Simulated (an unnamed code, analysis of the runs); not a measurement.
# Scatterers in a linear Co chain, part 3 of 3

Wanted: T(E), conductance and thermopower of the chain with each of a few defects.

unnamed code; DFT PBEsol, plane waves, PAW; relaxation of a chain's period (the session's first sound run).

So far, conductance of the junction (G₀): step 4 (the open system, 14 atoms, defect abrupt collinear domain wall) 0.993; step 7 (transmission, 14 atoms, defect one Co replaced by O) 0.949; step 10 (the open system, 16 atoms, defect CN placed at the side, top site) 0.727.

In doubt: warnings of the run leave room for a lower electronic state (step 12), so energies may not be the lowest and differences between runs may mislead.

**11. Conductance and thermopower from T(E), 16 atoms**

This step: Landauer integrals over the computed T(E), interpolated linearly between its energies (analysis of the runs above).

Numbers from this step:

```
conductance at 300 K, interpolated from T(E) : 0.7338 G₀
thermopower at 300 K                         : -33.35 μV/K
Lorenz number over L0                        : 1.012
spin polarisation of the transmission        : -9.853 %
```

T(E) held rigid; rough near sharp steps of T(E). Table of conductance at 300 K by shift of the leads' level:

```
shift of the leads' level (eV)  conductance at 300 K (G₀)
                          -1.6                      0.437
                          -1.4                      0.819
                          -1.2                      0.310
                          -1.0                      0.595
                          -0.8                       1.04
                          -0.6                      0.777
                          -0.4                      0.870
                          -0.2                      0.627
                           0.0                      0.734
                           0.2                      0.977
                           0.4                      0.854
                           0.6                      0.947
                           0.8                      0.369
                           1.0                      0.627
                           1.2                      0.504
                           1.4                      0.610
                           1.6                      0.707
```

T(E) held rigid; rough near sharp steps of T(E). The thermopower at 300 K by shift of the leads' level:

shift of the leads' level (eV), thermopower at 300 K (μV/K) and a bar from the least value:
```
    -1.65       27.9 ###################
    -1.55      -31.9 ####
    -1.45      -22.4 #######
    -1.40        7.8 ##############
    -1.30       76.6 ##############################
    -1.20      -50.6 
    -1.10       -9.9 ##########
    -1.05       -4.1 ###########
    -0.95       -7.3 ##########
    -0.85      -36.1 ###
    -0.75       30.4 ###################
    -0.65      -12.7 #########
    -0.60      -16.7 ########
    -0.50       -4.8 ###########
    -0.40        8.4 ##############
    -0.30        8.9 ##############
    -0.20       16.1 ################
    -0.15       13.2 ###############
    -0.05      -23.6 ######
     0.05      -21.9 #######
     0.15       -0.7 ############
     0.20        7.3 ##############
     0.30       -6.4 ##########
     0.40       19.6 #################
     0.50      -18.5 ########
     0.60        2.9 #############
     0.65       14.2 ###############
     0.75       54.5 #########################
     0.85      -19.9 #######
     0.95      -19.5 #######
     1.05        5.2 #############
     1.10        9.3 ##############
     1.20        7.9 ##############
     1.30       -9.4 ##########
     1.40      -13.4 #########
     1.45      -10.4 #########
     1.55       -0.3 ############
     1.65       14.9 ###############
```

The two levels move by half the bias each and T(E) is held rigid. Current from the zero-bias T(E) against bias:

```csv
bias (V),current from the zero-bias T(E) (μA)
0.000,0
0.100,5.76
0.200,11.7
0.300,17.7
0.400,23.8
0.500,30.1
0.600,36.8
0.700,43.9
0.800,50.7
0.900,57.3
1.000,63.9
1.100,70.9
1.200,77.8
1.300,84.2
1.400,90.0
1.500,95.6
1.600,101
1.700,106
1.800,111
1.900,115
2.000,120
```

The thermopower is -33.4 μV/K. The Lorenz ratio is 1.01, where the Wiedemann-Franz law gives 1. Moving the level by up to 0.1 eV either way gives -33 to -3.0 μV/K.

**12. A repeat with changed settings: output.transmission.reduced_basis = false**

This step: DFT PBEsol, plane waves, PAW; transmission of a junction in a chain; changed: output.transmission.reduced_basis = false (unnamed code).

System of this step: linear Co chain, abrupt collinear domain wall. The cell holds 14 atoms: 14 Co. Cell: a = 7.500 Å, b = 7.500 Å, c = 29.724 Å, α = 90.0°, β = 90.0°, γ = 90.0°. Vacuum lies along a and b. The structure's axis is c.

The atoms of the transmission run (abrupt collinear domain wall) are kept and the input is varied, to see whether the result depends on it.

input.yaml

```yaml
crystal:
  lattice:
    - [7.5, 0.0, 0.0]
    - [0.0, 7.5, 0.0]
    - [0.0, 0.0, 29.7240627608]
  atoms:
    - { symbol: Co, position: [0.5, 0.5, 0.0], spin: 2.02 }
    - { symbol: Co, position: [0.5, 0.5, 0.071428571], spin: 2.02 }
    - { symbol: Co, position: [0.5, 0.5, 0.142857143], spin: 2.02 }
    - { symbol: Co, position: [0.5, 0.5, 0.214285714], spin: 2.02 }
    - { symbol: Co, position: [0.5, 0.5, 0.285714286], spin: 2.02 }
    - { symbol: Co, position: [0.5, 0.5, 0.357142857], spin: 2.02 }
    - { symbol: Co, position: [0.5, 0.5, 0.428571429], spin: 2.02 }
    - { symbol: Co, position: [0.5, 0.5, 0.5], spin: -2.02 }
    - { symbol: Co, position: [0.5, 0.5, 0.571428571], spin: -2.02 }
    - { symbol: Co, position: [0.5, 0.5, 0.642857143], spin: -2.02 }
    - { symbol: Co, position: [0.5, 0.5, 0.714285714], spin: -2.02 }
    - { symbol: Co, position: [0.5, 0.5, 0.785714286], spin: -2.02 }
    - { symbol: Co, position: [0.5, 0.5, 0.857142857], spin: -2.02 }
    - { symbol: Co, position: [0.5, 0.5, 0.928571429], spin: -2.02 }
magnetization:
  spin_polarized: true
kpoints:
  mp_grid: { grid: [1, 1, 5] }
scf:
  occupations: { method: fermi_dirac, width: 0.05 }
hamiltonian:
  xc: pbesol
output:
  transmission:
    e_range: [-2, 2]
    de: 0.035
    kmesh: [1, 1]
    reduced_basis: false
    leads: [[2, 3], [9, 10]]
  write_potential: true
  write_density: true
  volumetric_format: npy
```

The run is started by

```
dft run input.yaml --threads 4 --pin off --max-ram 8192MiB --backend cpu --events-out ev --progress --plain --runs-dir out
```

Run time: 23 min. Hardware: 4 threads of Intel Xeon 6975P-C (Granite Rapids), shared host; peak memory 6.5 GiB.

This step gave:

```yaml
energy_at_zero_smearing: -71251.2047 eV
absolute_moment: 30.18 μB
transmission_at_the_energy_nearest_the_fermi_level_spin_up: 0.9928
transmission_at_the_energy_nearest_the_fermi_level_spin_down: 0.9924
step_of_the_lead_s_hamiltonian: 16 meV
conductance_of_the_junction: 0.9926 G₀
```

Table of transmission by energy, zero at the Fermi level:

```csv
energy (eV),spin up,spin down
-2.000,0.980,0.981
-1.790,2.29,2.29
-1.615,2.48,2.48
-1.405,2.42,2.42
-1.195,2.46,2.47
-1.090,2.71,2.70
-0.985,2.63,2.62
-0.810,1.95,1.95
-0.600,0.992,0.993
-0.390,0.993,0.993
-0.215,0.993,0.993
-0.005,0.993,0.992
0.205,0.993,0.992
0.415,0.993,0.993
0.590,0.993,0.993
0.800,0.994,0.994
1.010,0.994,0.994
1.185,0.995,0.995
1.395,0.995,0.995
1.605,0.995,0.995
1.815,0.995,0.995
```

Table of open channels of the lead by energy, zero at the Fermi level:

| energy (eV) | spin up | spin down |
| --- | --- | --- |
| -2.000 | 5 | 1 |
| -1.895 | 5 | 3 |
| -1.790 | 5 | 3 |
| -1.685 | 5 | 3 |
| -1.615 | 5 | 3 |
| -1.510 | 5 | 3 |
| -1.405 | 4 | 3 |
| -1.300 | 4 | 3 |
| -1.195 | 4 | 4 |
| -1.090 | 4 | 4 |
| -0.985 | 4 | 4 |
| -0.915 | 4 | 4 |
| -0.810 | 4 | 4 |
| -0.705 | 3 | 5 |
| -0.600 | 1 | 5 |
| -0.495 | 1 | 5 |
| -0.390 | 1 | 5 |
| -0.285 | 1 | 5 |
| -0.215 | 1 | 5 |
| -0.110 | 1 | 5 |
| -0.005 | 1 | 6 |
| 0.100 | 1 | 6 |
| 0.205 | 1 | 5 |
| 0.310 | 1 | 5 |
| 0.415 | 1 | 5 |
| 0.485 | 1 | 5 |
| 0.590 | 1 | 5 |
| 0.695 | 1 | 5 |
| 0.800 | 1 | 5 |
| 0.905 | 1 | 4 |
| 1.010 | 1 | 4 |
| 1.115 | 1 | 4 |
| 1.185 | 1 | 4 |
| 1.290 | 1 | 4 |
| 1.395 | 1 | 3 |
| 1.500 | 1 | 1 |
| 1.605 | 1 | 1 |
| 1.710 | 1 | 1 |
| 1.815 | 1 | 1 |
| 1.885 | 1 | 1 |

It took 23 min against 12 min for the run it varies, and the conductance is 0.993 G₀ against 0.993 G₀.

The absolute moment, transmission at the energy nearest the Fermi level, spin up, transmission at the energy nearest the Fermi level, spin down and channels at the energy nearest the Fermi level, spin up stay within 0.2 % plus 0.001 of the run it varies.

**13. Outcome**

```
conductance of the perfect wire                                 : 3.50 G₀
conductance, abrupt collinear domain wall                       : 0.993 G₀
thermopower, abrupt collinear domain wall                       : -8.4e-5 μV/K
conductance, one Co replaced by O                               : 0.949 G₀
thermopower, one Co replaced by O                               : -7.26 μV/K
spin polarisation of T at the Fermi level, one Co replaced by O : -64.6 %
conductance, CN placed at the side, top site                    : 0.727 G₀
thermopower, CN placed at the side, top site                    : -33.4 μV/K
```

The lowest conductance comes with CN placed at the side, top site (0.727 G₀) and the highest with abrupt collinear domain wall (0.993 G₀). With abrupt collinear domain wall, 29 % of the conductance of that run's own lead (3.48 G₀) is left. With one Co replaced by O, 28 % of the conductance of that run's own lead (3.43 G₀) is left. With CN placed at the side, top site, 21 % of the conductance of that run's own lead (3.48 G₀) is left, so it blocks most of the current. Transport is coherent and elastic here: the atoms are frozen, so scattering by vibrations plays no part. With CN placed at the side, top site several atoms of the wire itself moved far in the relaxation, so the changed stretch between the held leads may scatter as well as the defect. Adsorbates are named by the site where they were placed; the distances after each relaxation show where they ended. The free region is short: held atoms still bear up to 0.8 eV/Å after a relaxation. No search over magnetic orders was made; another may lie lower. In 1 run the program finds the step of the lead's Hamiltonian too large, so longer leads may change the transmission. The program warns that another magnetic order came up in at least one run, so relaxation and transmission may not share one magnetic state, and it may not be the lowest. For the perfect chain only parallel moments were started; its antiparallel and spiral orders were not tested. The program marked the mesh across the current as unconverged: one point across may be too few, as where atoms come near their images or a face has no vacuum. The lead's cell of one atom keeps the chain straight and evenly spaced; a zigzag or dimerised form may lie lower.

[Logs are printed without paths, hosts, clocks, repeated set-up lines and the standing remarks that a program may print on its own settings, such as how far it seeks lower states.]

[Hosts, paths, dates, database ids (printed as entryN), source tags and the programs' standing remarks are cut or masked in the printed files.]
